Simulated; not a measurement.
# 1T-NiSeTe under TaGe2P4, AB: dipole of the cell against applied field, fitted and tested on a withheld row

System: 1T-NiSeTe under TaGe2P4, AB, 1 Te, 1 Ni, 1 Se, 4 P, 2 Ge and 1 Ta in the cell. Cell as run: a = 3.585, b = 3.585, c = 33.383 Å, angles 90.0, 90.0, 120.0°, 10 atoms. From the study “Stack of 1T-NiSeTe under TaGe2P4, shifted by a third of the diagonal in a perpendicular field”.

Method: plane-wave DFT, PBE-D3(BJ), built-in PAW; response to a field along the normal, atoms held. The program's warnings: vacuum below Fermi and xc potential rough in thin density. There is no gap over 0.03 eV, with or without the field. The first relaxation ran with spin and lost its moment, and the later runs have none; other magnetic states were not tried. Spin-orbit coupling is left out, which matters for the bands of elements this heavy. The outer anions sit over the metal atoms, one of several polytypes of such layers and not the lowest for every compound.

Results; the value marked ? is withheld:

```csv
applied field (V/Å),dipole of the cell (e·Å)
-0.3,-0.4038
-0.1,?
0,-0.0741
0.1,0.0359
0.5,0.4770
```

Choose a law, fit it, and give the withheld dipole of the cell (applied field = -0.1 V/Å).

**Law.** In a weak field the induced dipole is proportional to the field, so the points should lie on a straight line whose intercept is the permanent dipole. In symbols, p = c0 + c1 F, with dipole of the cell in e·Å.

**Fit.** Least squares on 4 rows: the means are 0.075 for F and 0.00875 for the value; the sums about the means are Sxx = 0.3275 and Sxy = 0.360605. So c1 = Sxy/Sxx = 1.10108 and c0 = 0.00875 − c1 × 0.075 = -0.073831.

```csv
applied field (V/Å),computed,fit,computed − fit
-0.3,-0.4038,-0.40415,0.00035
0,-0.0741,-0.07383,-0.00027
0.1,0.0359,0.03628,-0.00038
0.5,0.4770,0.47671,0.00029
```

The slope, 1.1 e Å²/V, is the response of the cell; times 14.40 eV Å it is a polarisability volume α of 15.9 Å³. Over the cell's area of 11.13 Å², 4πα/A = 17.9 Å, which in a slab model is d (1 − 1/ε).

**Prediction.** At applied field = -0.1 V/Å the law predicts -0.18394 e·Å. The computed value is -0.1840 e·Å, within one unit of its last digit of the prediction. The row lies between fitted rows, so this is an interpolation. The miss is of the size of the rounding of the printed values.

Wall times in the study that this comes from, which may hold more runs than are used here (PBE-D3(BJ), TaNiGe2TeP4Se, 10 atoms, k-mesh 18×18×1, cutoff 420 eV), all on 4 threads of Arm Neoverse V1, shared host:

| run | runs | wall time |
| --- | --- | --- |
| SCF, bands and DOS | 2 | 83 to 91 s each |
| SCF and bands | 3 | 65 to 73 s each |

[Logs are printed without paths, hosts, clocks, repeated set-up lines and the standing remarks that a program may print on its own settings, such as how far it seeks lower states.]

[Hosts, paths, dates, database ids (printed as entryN), source tags and the programs' standing remarks are cut or masked in the printed files.]

[Maps of the electrostatic potential energy from the program leave out the sawtooth potential of an applied field or a dipole correction, so their vacuum need not be flat; planar profiles and work functions include it.]
